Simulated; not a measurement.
# Simulated STM of Fe(211), part 2 of 3

Wanted: filled- and empty-state images of Fe(211).

Plane-wave DFT, PBE, built-in PAW (the session's first sound run).

So far, work function, upper face (eV): step 2 (relaxing the slab) 4.15.

## (3) Band densities for the images

This step: plane-wave DFT, PBE, built-in PAW; Tersoff-Hamann images.

In the Tersoff-Hamann model the current follows the density of the states between the Fermi level and the bias, at the tip's place. That density is a faint tail, so the mesh is dense, empty bands are added and converged tightly, and narrow windows give the spectrum.

File input.yaml:

```yaml
crystal:
  lattice:
    - [2.48549291, 0.0, 0.0]
    - [0.0, 4.05879292, 0.0]
    - [0.0, 0.0, 25.2017081554]
  atoms:
    - { symbol: Fe, position: [0.0, 0.5, 0.3372787252], spin: 2.5 }
    - { symbol: Fe, position: [0.33333333, 0.0, 0.383770518], spin: 2.5 }
    - { symbol: Fe, position: [0.6678684232, 0.5, 0.4279994737], spin: 2.5 }
    - { symbol: Fe, position: [-0.0032918045, 0.0, 0.4744992581], spin: 2.5 }
    - { symbol: Fe, position: [0.3245566366, 0.5, 0.5199654524], spin: 2.5 }
    - { symbol: Fe, position: [0.6597496987, 0.0, 0.5654272391], spin: 2.5 }
    - { symbol: Fe, position: [-0.0231241658, 0.5, 0.6125141943], spin: 2.5 }
    - { symbol: Fe, position: [0.3649174765, 0.0, 0.6541437716], spin: 2.5 }
magnetization:
  spin_polarized: true
kpoints:
  mp_grid: { grid: [24, 16, 1] }
hamiltonian:
  xc: pbe
scf:
  occupations: { method: fermi_dirac, width: 0.05 }
  convergence: { dr2_threshold: 1.0e-09 }
  n_extra_bands: 18
efield:
  axis: 3
  dipole_correction: true
  ramp_position: 0.97
  ramp_width: 0.06
output:
  band_densities:
    - { e_range: [-0.1, 0] }
    - { e_range: [-0.5, 0] }
    - { e_range: [-1.0, 0] }
    - { e_range: [0, 0.1] }
    - { e_range: [0, 0.5] }
    - { e_range: [0, 1.0] }
    - { e_range: [-2.0, -1.8] }
    - { e_range: [-1.8, -1.6] }
    - { e_range: [-1.6, -1.4] }
    - { e_range: [-1.4, -1.2] }
    - { e_range: [-1.2, -1.0] }
    - { e_range: [-1.0, -0.8] }
    - { e_range: [-0.8, -0.6] }
    - { e_range: [-0.6, -0.4] }
    - { e_range: [-0.4, -0.2] }
    - { e_range: [-0.2, 0.0] }
    - { e_range: [0.0, 0.2] }
    - { e_range: [0.2, 0.4] }
    - { e_range: [0.4, 0.6] }
    - { e_range: [0.6, 0.8] }
    - { e_range: [0.8, 1.0] }
    - { e_range: [1.0, 1.2] }
    - { e_range: [1.2, 1.4] }
    - { e_range: [1.4, 1.6] }
    - { e_range: [1.6, 1.8] }
    - { e_range: [1.8, 2.0] }
  band_residual_tolerance: 0.0001
  dos: { projected: true, e_range: [-5, 4] }
  write_potential: true
  write_density: true
  volumetric_format: npy
```

Command:

```
$ dft run input.yaml --threads 4 --pin off --max-ram 6144MiB --backend cpu --events-out ev --progress --plain --runs-dir out
```

Numbers of over 12 decimals in the logs are rounded to 6 here.

The program printed:

```text
Warning: the band count 82 (scf.n_extra_bands) hosts the net moment |M| = 20.0000 μB (N_el = 128) but caps the reachable moment at 2·n_bands − N_el = 36.0000 μB, below the 89 bands that the automatic rule leaves for it — a moment growing past the seed, or the majority channel's smearing tail, pins there with fewer empty majority states than that count leaves; raise or omit scf.n_extra_bands unless the cap is intended
[...]
Crystal: 8 atoms, lattice volume = 254.237 Å³
Basis set: ecut = 420 eV, 4909 PW (Γ)
Bands: 82, of which v1, the nominal top of the filled ones, is band 64 counted from 1 (63 counted from 0)
Symmetry: 2 space group operations
k-points: 117 of 384 (time reversal used)
[...]
Starting moments: Σ|m| = 20 μB on 8 of 8 sites
[...]
SCF iter   1: F=—  HF=-35839.058421 eV  |F-HF|=—  |Δ(HF+E_count)|=         —  Δρ=4.88e-2 (↑2.76e-2 ↓4.88e-2)  dr2=2.11e1  dr2_m=2.26e0  M=19.476 μB ∫|m|=19.687 μB  β_m=1.00  ethr=3.10e-3  p=-0.000 e·Å  D=-3.08e-7 V/Å  ΔV_dip=0.00 eV  dr2_dipole=4.15e-2  V_vac-E_F(+/−)=7.48/7.48 eV  ⟨swp⟩=9.3  Hψ=94320  notcnv=0  defer=26
[...]
SCF iter  18: F=-35840.515208 eV  HF=-35840.515208 eV  |F-HF|=1.46e-11  |Δ(HF+E_count)|=  7.28e-12  Δρ=1.29e-7 (↑1.13e-7 ↓1.29e-7)  dr2=1.28e-10  dr2_m=1.02e-11  M=19.745 μB ∫|m|=20.660 μB  ethr=1.00e-12  p=-0.005 e·Å  D=-3.82e-3 V/Å  ΔV_dip=0.10 eV  dr2_dipole=1.31e-11  V_vac-E_F(+/−)=4.14/4.05 eV  ⟨swp⟩=11.8  Hψ=79082  notcnv=0
SCF 1 converged in 18 iterations: F = -35840.515208 eV  dr2 = 1.28e-10
[...]
NSCF: frozen V_eff on 117 k-points
efield: sawtooth ramp at fractional position 0.9700 (kept from the solve that this one continues, or follows in the run), width 0.0600; the density the first Hamiltonian is built on has a dipole p = -0.005 e·Å; the dipole correction subtracts the counter field D = -3.82e-3 V/Å, which shifts the + side's vacuum level by +0.10 eV against the − side's; the planar-averaged density in the ramp window peaks in size at 5.6e-6 e/Å³
SCF converged after 18 iterations
Magnetization: 19.7446 μB (73.8723 up, 54.1277 down)
Absolute magnetization: 20.6609 μB (∫|ρ↑−ρ↓|, with the PAW one-centre terms)
[...]
Per-site moments (μB) at R_I (Å): [(2.804362, 1.002699), (2.431888, 1.004351), (2.364068, 1.002699), (2.241807, 1.004351), (2.285913, 1.018413), (2.304649, 0.970545), (2.460573, 1.022794), (2.726407, 0.970545)]
Free energy (F): -35840.515208 eV
[...]
Internal energy: -35840.426368 eV  (E = F + TS)
E sigma→0 (E₀):  -35840.470788 eV
Entropy (-TS):   -0.088840 eV (-11.105 meV/atom)
Fermi energy:    4.093217 eV
Dipole field:    D = -0.003824 V/Å  (p = -0.005373 e·Å, saw-weighted, corrected)
Work function:   Φ+ = 4.1436 eV   Φ− = 4.0472 eV
[...]
--- Band table (eV; the first three rows and the last of 234) ---
  k-point 0 ↑: bands = [... 60 lower, 2.7251, 2.7530, 2.8189, 2.9244, 2.9843, 3.0233, 3.0622, 3.0631, ... 14 higher]
  k-point 1 ↑: bands = [... 60 lower, 2.7331, 2.7543, 2.8330, 2.9194, 2.9841, 3.0175, 3.0541, 3.0610, ... 14 higher]
  k-point 2 ↑: bands = [... 60 lower, 2.7530, 2.7620, 2.8644, 2.9045, 2.9835, 3.0053, 3.0340, 3.0540, ... 14 higher]
  k-point 116 ↓: bands = [... 60 lower, 5.5019, 5.5517, 5.5935, 5.6362, 5.9162, 5.9427, 6.1665, 6.1831, ... 14 higher]
--- Band densities, each state counted as filled ---
  window                                       electrons  max residual (eV)  cut levels
  e_range: [-0.1, 0]                 0.697917 + 0.666667             4.1e-6           0
  e_range: [-0.5, 0]                 3.127604 + 3.104167             4.1e-6           0
  e_range: [-1, 0]                   8.481771 + 7.606771             4.1e-6           0
  e_range: [0, 0.1]                  0.479167 + 0.513021             4.0e-6           0
  e_range: [0, 0.5]                  1.052083 + 1.703125             7.3e-6           0
  e_range: [0, 1]                    1.778646 + 4.309896             1.8e-5           0
  e_range: [-2, -1.8]                0.942708 + 0.507813             3.3e-6           0
  e_range: [-1.8, -1.6]              1.677083 + 0.828125             3.2e-6           0
  e_range: [-1.6, -1.4]              2.096354 + 1.945312             3.2e-6           0
  e_range: [-1.4, -1.2]              2.809896 + 2.033854             3.2e-6           0
  e_range: [-1.2, -1]                3.388021 + 1.716146             3.2e-6           0
  e_range: [-1, -0.8]                2.947917 + 2.020833             3.3e-6           0
  e_range: [-0.8, -0.6]              1.721354 + 1.622396             3.2e-6           0
  e_range: [-0.6, -0.4]              1.273438 + 1.507812             3.1e-6           0
  e_range: [-0.4, -0.2]              1.276042 + 1.361979             3.3e-6           0
  e_range: [-0.2, 0]                 1.263021 + 1.093750             4.1e-6           0
  e_range: [0, 0.2]                  0.703125 + 0.768229             5.5e-6           0
  e_range: [0.2, 0.4]                0.234375 + 0.539063             7.3e-6           0
  e_range: [0.4, 0.6]                0.216146 + 0.791667             1.8e-5           0
  e_range: [0.6, 0.8]                0.328125 + 1.049479             1.8e-5           0
  e_range: [0.8, 1]                  0.296875 + 1.161458             1.6e-5           0
  e_range: [1, 1.2]                  0.315104 + 1.679688             3.2e-5           0
  e_range: [1.2, 1.4]                0.260417 + 2.059896             2.8e-5           0
  e_range: [1.4, 1.6]                0.268229 + 2.664063             1.5e-5           0
  e_range: [1.6, 1.8]                0.221354 + 2.356771             2.3e-5           0
  e_range: [1.8, 2]                  0.307292 + 2.578125             3.2e-6           0
```

Wall time 11 min (4 threads of Arm Neoverse V2, shared host); peak memory 4.4 GiB; 42 min of CPU time.

Reading the cycles: dr2 is the Hartree energy of the density residual (eV), the measure of convergence; HF is the Harris–Foulkes estimate of the energy, which meets the free energy F at convergence.

This step gave:

```
energy at zero smearing        : -35840.4708 eV
total moment                   : 19.74 μB
site moments                   : 2.804, 2.432, 2.364, 2.242, 2.286, 2.305, 2.461, 2.726 μB
work function, upper face      : 4.144 eV
work function, lower face      : 4.047 eV
dipole along the normal        : -0.005373 e·Å
decay constant at -0.1 V       : 1.108 Å⁻¹
decay constant at -0.5 V       : 1.101 Å⁻¹
decay constant at -1 V         : 1.123 Å⁻¹
decay constant at +0.1 V       : 1.103 Å⁻¹
decay constant at +0.5 V       : 1.070 Å⁻¹
decay constant at +1 V         : 0.9853 Å⁻¹
step between the vacuum levels : 0.09637 eV
```

Tip height over the top atom over a1 and a2. Constant current at the density 1.686e-04 e/Å^3, sample bias +0.1 V.

Values in Å, 12 rows by 16 columns, each cell a mean:
```
2.59 2.60 2.60 2.60 2.59 2.58 2.58 2.57 2.56 2.56 2.56 2.56 2.56 2.57 2.58 2.59
2.57 2.57 2.57 2.57 2.56 2.56 2.55 2.54 2.53 2.53 2.53 2.53 2.54 2.55 2.55 2.56
2.52 2.52 2.52 2.52 2.51 2.51 2.50 2.50 2.49 2.49 2.49 2.49 2.50 2.50 2.51 2.51
2.47 2.47 2.47 2.47 2.46 2.46 2.45 2.45 2.45 2.45 2.45 2.45 2.45 2.46 2.46 2.47
2.43 2.43 2.43 2.43 2.42 2.42 2.41 2.41 2.41 2.41 2.41 2.41 2.41 2.42 2.42 2.43
2.41 2.41 2.41 2.41 2.40 2.40 2.40 2.39 2.39 2.39 2.39 2.39 2.40 2.40 2.40 2.41
2.41 2.41 2.41 2.41 2.41 2.40 2.40 2.40 2.40 2.40 2.40 2.40 2.40 2.41 2.41 2.41
2.44 2.44 2.44 2.44 2.44 2.43 2.43 2.42 2.42 2.42 2.42 2.42 2.43 2.43 2.44 2.44
2.49 2.49 2.49 2.49 2.48 2.48 2.47 2.47 2.46 2.46 2.46 2.47 2.47 2.48 2.48 2.49
2.54 2.54 2.54 2.54 2.53 2.53 2.52 2.51 2.51 2.51 2.51 2.51 2.51 2.52 2.53 2.53
2.58 2.58 2.58 2.58 2.58 2.57 2.56 2.55 2.55 2.54 2.54 2.55 2.55 2.56 2.57 2.57
2.60 2.60 2.60 2.60 2.60 2.59 2.58 2.57 2.57 2.56 2.56 2.56 2.57 2.58 2.58 2.59
```
Columns: a1 from 0 to 0.944; rows upwards: a2 from 0 to 0.967.

Tip height over the top atom over a1 and a2. Constant current at the density 6.797e-06 e/Å^3, sample bias +0.1 V.

Ten even steps from '0' (3.980 Å) to '9' (4.021 Å), each cell a mean:
```
999999988888888999
999998888777788889
888888777766777778
777776666655666667
666665555444555556
444444443333334444
333333222222222333
222222211111111222
111111100000011111
111100000000000001
000000000000000000
000000000000000000
111111000000000111
222221111111111122
333332222222222233
444444333333333344
555555544444445555
777766665555556666
888887776666667777
999988887777778888
999999888888888899
999999998888888999
```
Columns: a1 from 0 to 0.944; rows upwards: a2 from 0 to 0.967.

Tip height over the top atom over a1 and a2. Constant current at the density 1.741e-03 e/Å^3, sample bias +1 V, tip polarisation 0.4 along the up spin.

Ten even steps from '_' (2.14 Å) to '@' (2.69 Å), each cell a mean:
```
@@@@@@@@@@@@@@@@@@@@@@@@@@@@@@@@@@@@
@@@@@@@@@@@@@@@@@@@@@@@@@@@@@@@@@@@@
@@@@@@@@%%%%%%%%%%%%%%%%%%%%%%%%%%@@
%%%%%%%%%%%%%%%%##########%%%%%%%%%%
####################################
++++++++++++++++++++++++++++++++++++
====================================
--------------::::::::::::----------
....................................
____________________________________
____________________________________
____________________________________
....................................
::::::::::::::::::::::::::::::::::::
==================----==============
++++++++++++++++++++++++++++++++++++
************************************
####################################
%%%%%%%%%%%%%%%%%%%%%%%%%%%%%%%%%%%%
@@@@@@@@@@@@@@@@@@@@@@@@@@@@@@@@@@@@
@@@@@@@@@@@@@@@@@@@@@@@@@@@@@@@@@@@@
@@@@@@@@@@@@@@@@@@@@@@@@@@@@@@@@@@@@
```
Columns: a1 from 0 to 0.944; rows upwards: a2 from 0 to 0.967.

Tip height over the top atom over a1 and a2. Constant current at the density 3.221e-05 e/Å^3, sample bias -1 V.

Ten even steps from '0' (3.960 Å) to '9' (4.038 Å), each cell a mean:
```
999999999999999999
999999999888888888
888888888887777788
777777777666666666
566666665555555555
444444444444444444
333333333333223333
222222222211111222
111111111000000011
000000000000000000
000000000000000000
000000000000000000
001110000000000000
111111111111111111
233333332222222222
444444444433333344
555555555555555555
677777776666666666
788888887777777777
899999998888888888
999999999999888899
999999999999999999
```
Columns: a1 from 0 to 0.944; rows upwards: a2 from 0 to 0.967.

Density over a1 and a2. Constant height 4 Å over the top atom, sample bias +1 V, tip polarisation 0.4 along the up spin.

Ten even steps from '_' (0.84 × 1e-4 e/Å³) to '@' (1.20 × 1e-4 e/Å³), each cell a mean:
```
@@@@@@@@@@@@@@@@@@@@@@@@@@@@@@@@@@@@
@@@@@@@@@@@@@@@@@@@@@@@@@@@@@@@@@@@@
%%%%%%%%%%%%%%%%%%%%%%%%%%%%%%%%%%%%
####################################
++++++++++++++++++++++++++++++++++++
====================================
----------::::::::::::::::----------
....................................
____________________________________
____________________________________
____________________________________
____________________________________
____________________________________
....................................
::::::::::::::::::::::::::::::::::::
========--------------------========
++++++++++++++++++++++++++++++++++++
************************************
%%%%%%%%%%##################%%%%%%%%
@@@@@@@@@@@@@@@@@@@@@@@@@@@@@@@@@@@@
@@@@@@@@@@@@@@@@@@@@@@@@@@@@@@@@@@@@
@@@@@@@@@@@@@@@@@@@@@@@@@@@@@@@@@@@@
```
Columns: a1 from 0 to 0.944; rows upwards: a2 from 0 to 0.967.

Local density of states 4 A over the top atom against energy, zero at the Fermi level; values in e/(Å³ eV):

```tsv
energy (eV)	mean over the cell	over Fe (atom 8)
-1.90	8.4e-6	9.8e-6
-1.70	1.2e-5	1.5e-5
-1.50	2.2e-5	2.5e-5
-1.30	1.9e-5	2.1e-5
-1.10	1.4e-5	1.6e-5
-0.90	2.2e-5	2.3e-5
-0.70	1.6e-5	1.7e-5
-0.50	2.5e-5	2.7e-5
-0.30	4.9e-5	5.4e-5
-0.10	5.0e-5	5.3e-5
-0.05	5.6e-5	5.8e-5
0.05	6.8e-5	7.1e-5
0.10	5.3e-5	5.5e-5
0.30	6.4e-5	7.4e-5
0.50	5.8e-5	6.8e-5
0.70	1.4e-4	1.6e-4
0.90	2.0e-4	2.4e-4
1.10	2.0e-4	2.4e-4
1.30	1.6e-4	2.0e-4
1.50	1.9e-4	2.5e-4
1.70	1.1e-4	1.6e-4
1.90	1.8e-4	2.4e-4
```

Spin polarisation of the vacuum states at 4 A against energy, zero at the Fermi level:

```tsv
energy (eV)	mean over the cell	over Fe (atom 8)
-1.90	0.836	0.849
-1.70	0.827	0.858
-1.50	0.597	0.668
-1.30	0.253	0.445
-1.10	0.135	0.397
-0.90	0.169	0.424
-0.70	0.0510	0.279
-0.50	0.239	0.386
-0.30	0.437	0.571
-0.10	-0.0169	0.137
-0.05	-0.261	-0.108
0.05	-0.440	-0.279
0.10	-0.293	-0.149
0.30	-0.437	-0.407
0.50	-0.560	-0.520
0.70	-0.217	-0.216
0.90	0.500	0.471
1.10	-0.296	-0.292
1.30	-0.219	-0.250
1.50	-0.0231	-0.0890
1.70	0.0525	0.151
1.90	0.286	0.308
```

States from 0 to 0.1 eV. Table of planar mean of the window's density by height over the top atom:

```tsv
height over the top atom (Å)	planar mean of the window's density (e/Å³)
1.50	0.00117
1.75	7.5e-4
2.00	4.6e-4
2.25	2.8e-4
2.50	1.7e-4
2.75	1.0e-4
3.00	5.9e-5
3.25	3.5e-5
3.50	2.0e-5
3.75	1.2e-5
4.00	6.8e-6
4.25	3.9e-6
4.50	2.2e-6
4.75	1.3e-6
5.00	7.2e-7
5.25	4.1e-7
5.50	2.3e-7
5.75	1.3e-7
6.00	7.5e-8
6.25	4.2e-8
6.50	2.4e-8
6.75	1.4e-8
7.00	7.7e-9
```

Projected DOS per atom over height of the atomic layer and energy from the Fermi level. Layers: Fe Fe Fe Fe Fe Fe Fe Fe from below.

Values in states/eV, 22 rows by 8 columns, each cell a mean:
```
0.16 0.21 0.23 0.22 0.23 0.23 0.22 0.17
0.20 0.26 0.27 0.25 0.25 0.26 0.26 0.21
0.25 0.33 0.31 0.30 0.31 0.30 0.33 0.26
0.49 0.76 0.72 0.77 0.76 0.75 0.81 0.61
1.17 1.84 1.86 1.95 2.07 1.87 1.75 1.27
1.85 1.63 1.61 1.50 1.42 1.68 1.55 1.83
1.80 1.24 1.34 1.18 1.17 1.27 1.28 1.67
1.22 0.79 0.71 0.70 0.71 0.67 0.78 1.10
0.95 0.51 0.40 0.43 0.43 0.38 0.60 0.94
1.23 0.92 0.94 1.11 1.06 1.00 0.92 1.16
1.47 1.64 1.49 1.48 1.58 1.39 1.73 1.57
1.85 2.59 2.23 2.87 3.01 2.33 2.38 1.86
2.50 3.37 3.41 3.01 2.79 3.45 3.28 2.77
2.65 2.05 1.86 1.67 1.70 1.85 2.22 2.53
1.35 0.99 0.85 0.84 0.84 0.79 1.00 1.24
2.15 1.51 1.58 1.64 1.69 1.50 1.59 2.14
2.04 1.51 1.44 1.56 1.57 1.47 1.48 1.93
1.99 1.68 1.73 1.70 1.66 1.79 1.67 1.90
0.74 0.79 0.79 0.78 0.78 0.79 0.75 0.73
0.71 0.90 1.10 0.92 0.91 1.06 0.91 0.72
0.54 0.67 0.91 0.82 0.81 0.90 0.66 0.56
0.23 0.35 0.39 0.47 0.46 0.42 0.36 0.27
```
Columns: height of the atomic layer (Å) from 8.5 to 16.5 (not evenly spaced); rows upwards: energy from the Fermi level (eV) from -4.97 to 3.85.

Site moment by atom:

```tsv
atom	site moment (μB)
Fe1	2.80
Fe2	2.43
Fe3	2.36
Fe4	2.24
Fe5	2.29
Fe6	2.30
Fe7	2.46
Fe8	2.73
```

Spin density in the ca plane at fractional y = 0.000, with atoms of Fe within 0.2 Å of it.

Ten even steps from '0' (0.0 e/Å³) to '9' (5.5 e/Å³), each cell a mean:
```
00000000000000000362000011000000000000000000
00000000000000000110000253000000000000000000
00000000000000000000000394000000000000000000
00000000000221000000000242000143000000000000
00000000001672000000000000000396100000000000
00000000001672000000000000000374000000000000
00000000000220000231000000000111000000000000
00000000000000000493000000000000000000000000
```
Columns run along c (16.0 Å, from fractional 0.22 to 0.85 of the cell), rows up along a (2.5 Å). Atoms in or near the plane, at fractional coordinates: Fe at (0.38, 0.33), Fe at (0.47, 0.00), Fe at (0.57, 0.66), Fe at (0.65, 0.36).

Band density in the ca plane at fractional y = 0.000, with atoms of Fe within 0.2 Å of it.

Values in Å⁻³, 5 rows by 16 columns, each cell a mean:
```
0.00 0.00 0.00 0.00 0.00 0.00 0.12 0.03 0.05 0.03 0.00 0.01 0.00 0.00 0.00 0.00
0.00 0.00 0.00 0.01 0.01 0.00 0.01 0.00 0.14 0.10 0.01 0.02 0.00 0.00 0.00 0.00
0.00 0.00 0.00 0.02 0.10 0.00 0.00 0.00 0.04 0.04 0.06 0.10 0.00 0.00 0.00 0.00
0.00 0.00 0.00 0.02 0.14 0.01 0.04 0.00 0.00 0.00 0.04 0.11 0.01 0.00 0.00 0.00
0.00 0.00 0.00 0.01 0.03 0.01 0.21 0.03 0.00 0.00 0.01 0.02 0.00 0.00 0.00 0.00
```
Columns run along c (16.0 Å, from fractional 0.22 to 0.85 of the cell), rows up along a (2.5 Å). Atoms in or near the plane, at fractional coordinates: Fe at (0.38, 0.33), Fe at (0.47, 0.00), Fe at (0.57, 0.66), Fe at (0.65, 0.36).

Band density in the ca plane at fractional y = 0.000, with atoms of Fe within 0.2 Å of it.

Ten steps, logarithmic in the rise over the least value, from '0' (0.0 Å⁻³) to '9' (1.4 Å⁻³), each cell a mean:
```
00000000112221124797412464100122210000000000
00000000112221112565214787311122210000000000
00000000113442111332114898522354210000000000
00000000124773111121112587523686310000000000
00000001126895211222101354324798521000000000
00000001125896323453100122112688521000000000
00000001113675225785210111111465321000000000
00000001112442136997411222100243211000000000
```
Columns run along c (16.0 Å, from fractional 0.22 to 0.85 of the cell), rows up along a (2.5 Å). Atoms in or near the plane, at fractional coordinates: Fe at (0.38, 0.33), Fe at (0.47, 0.00), Fe at (0.57, 0.66), Fe at (0.65, 0.36).

By hand: a state at energy E under a flat barrier decays with κ = 0.512 √(barrier in eV) Å⁻¹. For the window at +0.1 V the mean barrier is 4.14 − (+0.05) = 4.09 eV, so κ = 1.04 Å⁻¹ for states at the zone centre; the fit gives 1.10 Å⁻¹. It is larger, as for states with momentum along the surface, which decay faster.

Over the biases and setpoints the corrugation runs from 0.041 to 0.55 Å.

[end of part 2 of 3]

[Logs are printed without paths, hosts, clocks, repeated set-up lines and the standing remarks that a program may print on its own settings, such as how far it seeks lower states.]

[Hosts, paths, dates, database ids (printed as entryN), source tags and the programs' standing remarks are cut or masked in the printed files.]
